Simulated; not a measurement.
**ScCuSO (built on the sites of a database entry of ScCuS2): from the cell to its phonons**

Wanted: phonon frequencies of ScCuSO (built on the sites of a database entry of ScCuS2) and what follows from them.

Calculated with an electronic-structure code; DFT LDA, scalar-relativistic, plane waves, norm-conserving pseudopotentials.

The structure was built from a prototype and need not be the compound's stable phase.

## Step 1: Starting point

Symmetry: P3m1, No. 156, trigonal system. The conventional cell has a = 3.639 Å, b = 3.639 Å, c = 5.944 Å, α = 90.00°, β = 90.00°, γ = 120.00°. Nearest to Sc lie 3 S at 2.49 Å and 3 O at 2.59 Å. Nearest to Cu lie 1 S at 2.16 Å and 3 O at 2.30 Å. Nearest to S lie 1 Cu at 2.16 Å and 3 Sc at 2.49 Å. Nearest to O lie 3 Cu at 2.30 Å and 3 Sc at 2.59 Å. Farther neighbours and most contacts between anions are not listed.

## Step 2: Rough relaxation

The start is far from rest, so a relaxation with loose tolerances brings it close first.

The input, input.yaml:

```yaml
crystal:
  lattice:
    - [3.63917, 0.0, 0.0]
    - [-1.81958, 3.15161, 0.0]
    - [0.0, 0.0, 5.94425]
  atoms:
    - { symbol: Sc, position: [0.0, 0.0, 0.0] }
    - { symbol: Cu, position: [0.3333333333, 0.6666666667, 0.4126] }
    - { symbol: S, position: [0.3333333333, 0.6666666667, 0.776] }
    - { symbol: O, position: [0.6666666667, 0.3333333333, 0.2542] }
kpoints:
  mp_grid: { grid: [6, 6, 4] }
hamiltonian:
  xc: lda
  pseudopotentials: { kind: nc }
scf:
  occupations: { method: gaussian, width: 0.1 }
output:
  forces: true
  stress: true
  eigenvalues: true
relax:
  adjacent_minimum: "off"
  f_tol: 0.05
  max_steps: 80
  cell: { stress_tol: 0.5 }
```

Started as:

```
dft run input.yaml --threads 4 --pin off --max-ram 14336MiB --backend cpu --events-out ev --progress --plain --runs-dir out
```

Numbers of over 12 decimals in the logs are rounded to 6 here.

Log:

```text
The last accepted step is kept in <dir> (removed where the run ends without a failure and the disk answers)
Engine: dft, x86_64-unknown-linux-gnu
Pseudopotentials: kind: nc
Pseudopotential: Sc, nc, valence charge 11, recommended cutoff 1061.244064 eV (normal), Sc.nc.paw (PseudoDojo's, or run here from an input of PseudoDojo's: the run reads no file of this project's for it)
[...]
cell:  # Å, volume = 55.0082 Å³
    - [3.329544, -2.6411438631234597e-6, 1.535141752834039e-18]
    - [-1.664770, 2.883471, -1.4323102904422297e-18]
    - [2.507513541873999e-18, -1.2537659262287864e-18, 5.729636]
  atoms:
    - { symbol: Sc, position: [-9.251858297081581e-17, 1.734723958630325e-17, 0.043600] }
    - { symbol: Cu, position: [0.333333, 0.666667, 0.402982] }
    - { symbol: S, position: [0.333333, 0.666667, 0.774976] }
    - { symbol: O, position: [0.666667, 0.333333, 0.221241] }
[key lines of the parts left out:]
SCF converged after 4 iterations
Free energy (F): -7225.931365 eV
Fermi energy:    11.243973 eV
P = ⅓ Tr σ = -0.0492 GPa (-0.492 kbar)
```

Wall time 16 s (4 threads of Intel Xeon 6975P-C (Granite Rapids), shared host); peak memory 0.63 GiB; 61 s of CPU time.

The steps of the relaxation:

```
step  energy less that of the first step (eV)  largest force component (eV/Å)  pressure (GPa)  volume (Å³)
   1                                   0.0000                          2.2497          -15.31        68.18
   2                                  -1.1611                          0.9987           -9.26        60.41
   3                                  -1.3701                          1.0900            2.50        54.15
   4                                  -1.3969                          0.7536            2.58        54.19
   5                                  -1.4204                          0.1245           -0.59        55.19
   6                                  -1.4212                          0.0172           -0.04        55.01
  7*                                  -1.4207                          0.0172           -0.05        55.01
```

Relaxation steps marked * repeat the geometry before them on a plane-wave basis chosen anew for their cell, so energy and pressure can jump there.

Forces are held to the 6 operations that the run works with; a distortion that breaks them can't arise in this run.

```
conventional cell, symmetrised  before  after   change
                         a (Å)   3.639  3.330   -8.5 %
                         b (Å)   3.639  3.330   -8.5 %
                         c (Å)   5.944  5.730   -3.6 %
              volume (Å³/atom)   17.04  13.75  -19.3 %
```

The atoms that moved most (Å, as changes of fractional coordinates times the final cell):

```
atom     dx     dy      dz  length
 Sc1  0.000  0.000   0.250   0.250
  O4  0.000  0.000  -0.189   0.189
 Cu2  0.000  0.000  -0.055   0.055
  S3  0.000  0.000  -0.006   0.006
```

Final coordinates:

```cif
data_structure
_symmetry_space_group_name_H-M 'P 1'
_symmetry_Int_Tables_number 1
_cell_length_a 3.3295
_cell_length_b 3.3295
_cell_length_c 5.7296
_cell_angle_alpha 90.000
_cell_angle_beta 90.000
_cell_angle_gamma 120.000
_cell_volume 55.01
loop_
_atom_site_label
_atom_site_type_symbol
_atom_site_fract_x
_atom_site_fract_y
_atom_site_fract_z
_atom_site_occupancy
Sc1 Sc 0.00000 0.00000 0.04360 1
Cu2 Cu 0.33333 0.66667 0.40298 1
S3 S 0.33333 0.66667 0.77498 1
O4 O 0.66667 0.33333 0.22124 1
```

A gap read on the k-mesh alone can miss the band edges.

Numbers from this step:

- pressure: -0.04920 GPa
- volume per atom: 13.75 Å³
- gap on the k-mesh: 0.2590 eV
- direct gap on mesh: 0.2590 eV

In this step the volume went from 17.04 to 13.75 Å³/atom.

## Step 3: Relaxation

Harmonic phonons are second derivatives at a point where the forces vanish, and they are wanted at zero stress, so atoms and cell are relaxed first.

The input, input.yaml:

```yaml
crystal:
  lattice:
    - [3.3295441019, -2.6411e-06, 0.0]
    - [-1.6647697637, 2.8834710959, 0.0]
    - [0.0, 0.0, 5.7296355206]
  atoms:
    - { symbol: Sc, position: [0.0, 0.0, 0.0436003747] }
    - { symbol: Cu, position: [0.3333333333, 0.6666666667, 0.402982447] }
    - { symbol: S, position: [0.3333333333, 0.6666666667, 0.7749760421] }
    - { symbol: O, position: [0.6666666667, 0.3333333333, 0.2212411362] }
kpoints:
  mp_grid: { grid: [12, 12, 6] }
hamiltonian:
  xc: lda
  pseudopotentials: { kind: nc }
scf:
  occupations: { method: gaussian, width: 0.01 }
output:
  forces: true
  stress: true
  eigenvalues: true
  write_density: true
  write_potential: true
  elf: true
  volumetric_format: npy
relax:
  adjacent_minimum: "off"
  f_tol: 0.005
  max_steps: 80
  cell: { stress_tol: 0.05 }
```

Log:

```text
[...]
Crystal: 4 atoms, lattice volume = 55.008 Å³
Basis set: ecut = 1251.723767 eV, 5529 PW (Γ)
Bands: 26, of which v1, the nominal top of the filled ones, is band 21 counted from 1 (20 counted from 0)
Symmetry: 6 space group operations
[...]
k-points: 100 of 864 (time reversal used)
[...]
SCF iter   1: F=—  HF=-7228.019882 eV  |F-HF|=—  |Δ(HF+E_count)|=         —  Δρ=1.20e-1  dr2=1.50e1  ethr=3.10e-3  ⟨swp⟩=6.2  Hψ=12003  notcnv=0
[...]
SCF iter  10: F=-7225.937935 eV  HF=-7225.937935 eV  |F-HF|=6.32e-9  |Δ(HF+E_count)|=   8.62e-8  Δρ=9.66e-6  dr2=3.70e-8  ethr=2.38e-10  ⟨swp⟩=18.0  Hψ=23556  notcnv=0
SCF 1 converged in 10 iterations: F = -7225.937935 eV  dr2 = 3.70e-8
relax step   1: F+E_penalty+E_count = -7225.93793547 eV  Δ(F+E_penalty+E_count) = +0.000e0 eV  max|allowed force component| = 1.891e-2 eV/Å  Δτ_max = 0.0000 Å  P = -0.081 GPa  Ω = 55.008 Å³  (10 SCF iters, dr2 threshold 1.00e-7 eV, accepted)
Crystal: 4 atoms, lattice volume = 54.966 Å³
[...]
SCF iter   5: F=-7225.938008 eV  HF=-7225.938008 eV  |F-HF|=7.46e-9  |Δ(HF+E_count)|=   3.39e-8  Δρ=3.94e-6  dr2=1.16e-8  ethr=1.47e-10  ⟨swp⟩=9.8  Hψ=17741  notcnv=0
SCF 2 converged in 5 iterations: F = -7225.938008 eV  dr2 = 1.16e-8
relax step   2: F+E_penalty+E_count = -7225.93800758 eV  Δ(F+E_penalty+E_count) = -7.211e-5 eV  max|allowed force component| = 1.088e-2 eV/Å  Δτ_max = 0.0017 Å  P = -0.050 GPa  Ω = 54.966 Å³  energy of the carried Pulay correction = +3.426e-6 eV  (5 SCF iters, dr2 threshold 6.19e-8 eV, accepted)
Crystal: 4 atoms, lattice volume = 54.956 Å³
[...]
SCF iter   4: F=-7225.938020 eV  HF=-7225.938020 eV  |F-HF|=7.22e-9  |Δ(HF+E_count)|=   5.38e-8  Δρ=5.22e-6  dr2=1.57e-8  ethr=4.15e-11  ⟨swp⟩=8.6  Hψ=18796  notcnv=0
SCF 3 converged in 4 iterations: F = -7225.938020 eV  dr2 = 1.57e-8
relax step   3: F+E_penalty+E_count = -7225.93801959 eV  Δ(F+E_penalty+E_count) = -1.201e-5 eV  max|allowed force component| = 8.963e-3 eV/Å  Δτ_max = 0.0004 Å  P = -0.019 GPa  Ω = 54.956 Å³  energy of the carried Pulay correction = +4.239e-6 eV  (4 SCF iters, dr2 threshold 1.74e-8 eV, accepted)
[...]
relax step   4: F+E_penalty+E_count = -7225.93803073 eV  Δ(F+E_penalty+E_count) = -1.114e-5 eV  max|allowed force component| = 5.066e-3 eV/Å  Δτ_max = 0.0009 Å  P = +0.017 GPa  Ω = 54.938 Å³  energy of the carried Pulay correction = +5.687e-6 eV  (6 SCF iters, dr2 threshold 5.02e-9 eV, accepted)
[...]
relax step   5: F+E_penalty+E_count = -7225.93802992 eV  Δ(F+E_penalty+E_count) = +8.134e-7 eV  max|allowed force component| = 9.243e-3 eV/Å  Δτ_max = 0.0007 Å  P = -0.007 GPa  Ω = 54.945 Å³  energy of the carried Pulay correction = +5.152e-6 eV  (6 SCF iters, dr2 threshold 1.60e-9 eV, rejected (line search))
[...]
relax step   6: F+E_penalty+E_count = -7225.93803271 eV  Δ(F+E_penalty+E_count) = -1.976e-6 eV  max|allowed force component| = 2.403e-3 eV/Å  Δτ_max = 0.0003 Å  P = +0.005 GPa  Ω = 54.941 Å³  energy of the carried Pulay correction = +5.473e-6 eV  (7 SCF iters, accepted)
[...]
SCF iter   1: F=—  HF=-7225.937839 eV  |F-HF|=—  |Δ(HF+E_count)|=         —  Δρ=2.75e-6  dr2=1.05e-9  ethr=2.39e-7  ⟨swp⟩=3.9  Hψ=20244  notcnv=0
eigensolver tolerance schedule: the retry pair's looser diagonalisation over-reported the residual by 95897.45 of it (diagonalisation noise at an unbounded share of the residual, at the tolerance the schedule requests for it); recorded, not acted on — ethr = c·dr2/N_el stays at c = 1.0e-1
[...]
SCF iter   2: F=—  HF=-7225.938027 eV  |F-HF|=—  |Δ(HF+E_count)|=   1.89e-4  Δρ=2.24e-6  dr2=1.04e-9  ethr=2.49e-12  ⟨swp⟩=4.2  Hψ=7885  notcnv=0
[...]
SCF iter   4: F=-7225.938027 eV  HF=-7225.938027 eV  |F-HF|=2.73e-11  |Δ(HF+E_count)|=  4.73e-11  Δρ=3.27e-7  dr2=2.76e-11  ethr=1.00e-12  ⟨swp⟩=6.5  Hψ=14675  notcnv=0
SCF 7 converged in 4 iterations: F = -7225.938027 eV  dr2 = 2.76e-11
relax step   7: F+E_penalty+E_count = -7225.93802744 eV  Δ(F+E_penalty+E_count) = +5.269e-6 eV  max|allowed force component| = 2.401e-3 eV/Å  Δτ_max = 0.0000 Å  P = +0.004 GPa  Ω = 54.941 Å³  stress off target by 7.44e-3 GPa  SCF on the basis re-selected at this cell (its energy is not comparable with the rows above)  (4 SCF iters)
[...]
SCF converged after 4 iterations
Free energy (F): -7225.938027 eV
[...]
Internal energy: -7225.938027 eV  (E = F + TS)
E sigma→0 (E₀):  -7225.938027 eV
Fermi energy:    11.256712 eV
[...]
--- Forces (eV/Å), atoms counted from 1 ---
  atom   1  Sc     0.00000000    -0.00000000    -0.00043915
  atom   2  Cu    -0.00000000     0.00000000    -0.00198541
  atom   3  S     -0.00000000     0.00000000     0.00002047
  atom   4  O      0.00000000    -0.00000000     0.00240016
  max |Σ_I F_I| component: 3.93e-6 eV/Å
--- Stress (GPa, compression-positive) ---
        0.002299       0.000000      -0.000000
        0.000000       0.002299      -0.000000
       -0.000000      -0.000000       0.007445
  P = ⅓ Tr σ = 0.0040 GPa (0.040 kbar)
--- Band table (eV; the first three rows and the last of 100) ---
  k-point 0: bands = [... 17 lower, 9.2867, 9.7399, 11.1259, 11.1259, 11.3873, 13.3279, 13.3279, 13.4661, ... 1 higher]
  k-point 1: bands = [... 17 lower, 9.3422, 9.5393, 11.0308, 11.0308, 11.8650, 13.3108, 13.3108, 13.5014, ... 1 higher]
  k-point 2: bands = [... 17 lower, 9.4799, 9.4799, 10.8186, 10.8186, 12.6134, 13.2843, 13.2843, 13.6980, ... 1 higher]
  k-point 99: bands = [... 17 lower, 8.8320, 9.6218, 9.7454, 9.8577, 13.2590, 13.5201, 14.3784, 15.4487, ... 1 higher]
--- Relaxed structure (6 steps of the walk, 5 accepted, 1 SCFs on fresh bases) ---
[...]
cell:  # Å, volume = 54.9411 Å³
    - [3.326923, -2.6390152402834857e-6, 0]
    - [-1.663459, 2.881201, 0]
    - [0, 0, 5.731666]
  atoms:
    - { symbol: Sc, position: [-9.251804807066696e-17, 1.7347234759497057e-17, 0.043609] }
    - { symbol: Cu, position: [0.333333, 0.666667, 0.402783] }
    - { symbol: S, position: [0.333333, 0.666667, 0.774735] }
    - { symbol: O, position: [0.666667, 0.333333, 0.221673] }
```

Elapsed: 50 s, on 4 threads; peak memory 0.84 GiB.

Little changed from the start: no atom moved by 0.005 Å and no cell edge by 0.1 %.

This step gave:

```yaml
pressure: 0.004014 GPa
gap_on_the_k_mesh: 0.2614 eV
volume_per_atom: 13.74 Å³
direct_gap_on_mesh: 0.2614 eV
```

ELF in the ac plane at fractional y = 0.667, with atoms of Cu and S within 0.2 Å of it. It is the smooth field of the valence electrons, not physical close to the nuclei.

Ten even steps from '_' (0.00) to '@' (0.87):
```
..::++####%%%%####**--..____......
::++##%%%%%%%%%%%%%%**--..______..
++%%@@@@@@%%%%@@@@@@%%**--..__..::
##@@@@@@%%**++##@@@@@@%%++::....==
%%@@@@@@++..__--%%@@@@@@**--..::++
%%@@@@##::______**@@@@@@##--..::++
%%@@@@##::______++@@@@@@**--..::++
##@@@@%%==....--##@@@@%%**::....==
##%%@@@@%%####%%@@@@@@##++::__..--
++##%%@@@@@@@@@@@@@@%%**--..__..::
==**##%%@@@@@@@@%%##**==::..____::
::--====++++++++======--..______..
..::::::........::::::::..______..
......::::--==--::........______..
....::==**%%%%##++::......______..
....--**%%####%%##==::....______..
....==##%%--::##%%++::............
....--##%%==--##%%==..............
....::++%%%%%%%%**--......::::::..
......--++####**==......::--====::
::......::----::......::--++++++==
--....................::==++++++==
--::................::--==========
::....................::::------::
..................................
..______..........______..........
..____....::::....______....::::..
..__..::--------::..____....::::..
....::==++******==--..____........
```
Columns run along a (3.3 Å), rows up along c (5.7 Å). Atoms in or near the plane, at fractional coordinates: Cu at (0.33, 0.40), S at (0.33, 0.77).

Electrostatic potential energy in the ac plane at fractional y = 0.667, with atoms of Cu and S within 0.2 Å of it. With pseudopotentials it is smooth inside the atoms' cores, unlike the true potential.

Ten even steps from '_' (-102 eV) to '@' (15 eV):
```
@@@@@@@@@@@@@@@@@@@@@@@@@@@@@@@@@@
@@@@@@@@@@%%%%@@@@@@@@@@@@@@@@@@@@
@@@@@@%%%%######%%@@@@@@@@@@@@@@@@
@@@@%%##**====++##%%@@@@@@@@@@@@@@
@@@@%%**--....::++##%%@@@@@@@@@@@@
@@@@##==..______--**%%@@@@@@@@@@@@
@@@@##==..______--**%%@@@@@@@@@@@@
@@@@%%**--..__::++##%%@@@@@@@@@@@@
@@@@%%##++====++##%%@@@@@@@@@@@@@@
@@@@@@%%########%%@@@@@@@@@@@@@@@@
@@@@@@@@%%%%%%%%@@@@@@@@@@@@@@@@@@
@@@@@@@@@@@@@@@@@@@@@@@@@@@@@@@@@@
@@@@@@@@@@%%%%%%@@@@@@@@@@@@@@@@@@
@@@@@@%%%%######%%@@@@@@@@@@@@@@@@
@@@@%%##**==--++##%%@@@@@@@@@@@@@@
@@@@%%**::______++##@@@@@@@@@@@@@@
@@@@%%++________--##%%@@@@@@@@@@@@
@@@@%%++________--##%%@@@@@@@@@@@@
@@@@%%**--____::**%%@@@@@@@@@@@@@@
@@@@%%%%##++++**##%%@@@@@@@@@@@@@@
@@@@@@%%%%%%%%%%%%@@@@@@@@@@@@@@@@
@@@@@@@@@@@@@@@@@@@@@@@@@@@@@@@@@@
@@@@@@@@@@@@@@@@@@@@@@@@@@@@@@@@@@
@@@@@@@@@@@@@@@@@@@@@@@@@@@@@@@@@@
@@@@@@@@@@@@@@@@@@@@@@@@@@@@@@@@@@
@@@@@@@@@@@@@@@@@@@@@@@@@@%%%%%%@@
@@@@@@@@@@@@@@@@@@@@@@@@@@%%%%%%%%
@@@@@@@@@@@@@@@@@@@@@@@@@@%%%%%%%%
@@@@@@@@@@@@@@@@@@@@@@@@@@%%%%%%%%
```
Columns run along a (3.3 Å; values clipped at the 3rd and 97th percentile), rows up along c (5.7 Å). Atoms in or near the plane, at fractional coordinates: Cu at (0.33, 0.40), S at (0.33, 0.77).

Valence density in the ac plane at fractional y = 0.667, with atoms of Cu and S within 0.2 Å of it. It is the smooth field of the valence electrons, not physical close to the nuclei.

Ten steps, logarithmic in the rise over the least value, from '_' (0 e/Å³) to '@' (29 e/Å³):
```
..................................
....::::::::::::::::..............
..::::::----------::::............
..::::--------------::............
..::------::::------::::..........
..::----::....::----::::....__....
..::----::____::----::::....____..
..::------::::------::....______..
..::::------------::::....______..
....::::----------::....__________
......::::::::::::::....__________
__....::::::::::::......__________
__....::::::::::::....____________
__....::--======--::....__________
....::==**%%%%##++--....__________
....--**%%@@@@@@##==::..__..__..__
....==##@@@@@@@@%%++::..__..__..__
....==##@@@@@@@@%%==::..__..__..__
....--++%%@@@@%%**--::......__....
....::--++**##**==::..............
......::----==--::................
............................::....
............::..............::::..
......____________..........::::..
....____........____........::::..
....________________........::::..
....____........____........::::..
........________............::::..
..................................
```
Columns run along a (3.3 Å), rows up along c (5.7 Å). Atoms in or near the plane, at fractional coordinates: Cu at (0.33, 0.40), S at (0.33, 0.77).

In this step the volume went from 13.75 to 13.74 Å³/atom.

## Step 4: Relaxing to small forces for the phonons, k-mesh 12×12×6

Phonons need a cell at rest on their own settings, so the relaxation is repeated with tight tolerances on forces and stress, using the mesh and the filling of the phonon run that follows.

The input, input.yaml:

```yaml
crystal:
  lattice:
    - [3.3269229672, -2.639e-06, 0.0]
    - [-1.6634591982, 2.8812011256, 0.0]
    - [0.0, 0.0, 5.7316656713]
  atoms:
    - { symbol: Sc, position: [0.0, 0.0, 0.0436088119] }
    - { symbol: Cu, position: [0.3333333333, 0.6666666667, 0.4027834006] }
    - { symbol: S, position: [0.3333333333, 0.6666666667, 0.7747346128] }
    - { symbol: O, position: [0.6666666667, 0.3333333333, 0.2216731747] }
kpoints:
  mp_grid: { grid: [12, 12, 6] }
hamiltonian:
  xc: lda
  pseudopotentials: { kind: nc }
scf:
  occupations: { method: fixed }
output:
  forces: true
  stress: true
  eigenvalues: true
relax:
  adjacent_minimum: "off"
  f_tol: 0.001
  max_steps: 60
  cell: { stress_tol: 0.01 }
```

Log:

```text
[...]
Crystal: 4 atoms, lattice volume = 54.941 Å³
Basis set: ecut = 1251.723767 eV, 5529 PW (Γ)
Bands: 26, of which v1, the nominal top of the filled ones, is band 21 counted from 1 (20 counted from 0)
Symmetry: 6 space group operations
[...]
k-points: 100 of 864 (time reversal used)
[...]
cell:  # Å, volume = 54.9415 Å³
    - [3.326966, -2.6390107486569906e-6, 0]
    - [-1.663481, 2.881239, 0]
    - [0, 0, 5.731564]
  atoms:
    - { symbol: Sc, position: [-9.2518613634001e-17, 1.7347206509016782e-17, 0.043609] }
    - { symbol: Cu, position: [0.333333, 0.666667, 0.402741] }
    - { symbol: S, position: [0.333333, 0.666667, 0.774722] }
    - { symbol: O, position: [0.666667, 0.333333, 0.221728] }
[key lines of the parts left out:]
SCF converged after 7 iterations
Free energy (F): -7225.938028 eV
Fermi energy:    11.125671 eV
P = ⅓ Tr σ = -0.0030 GPa (-0.030 kbar)
```

The job ended after 30 s (4 threads; peak memory 0.84 GiB).

Little changed from the start: no atom moved by 0.005 Å and no cell edge by 0.1 %.

This step gave:

| Quantity | Value |
| --- | --- |
| pressure | -0.003044 GPa |
| gap on the k-mesh | 0.2618 eV |
| direct gap on mesh | 0.2618 eV |

The largest force component left is 0.96 meV/Å and the pressure is -0.003 GPa, within the tolerances set. The cell now holds 13.74 Å³/atom.

[end of part 1 of 2]

[Logs are printed without paths, hosts, clocks, repeated set-up lines and the standing remarks that a program may print on its own settings, such as how far it seeks lower states.]

[Hosts, paths, dates, database ids (printed as entryN), source tags and the programs' standing remarks are cut or masked in the printed files.]
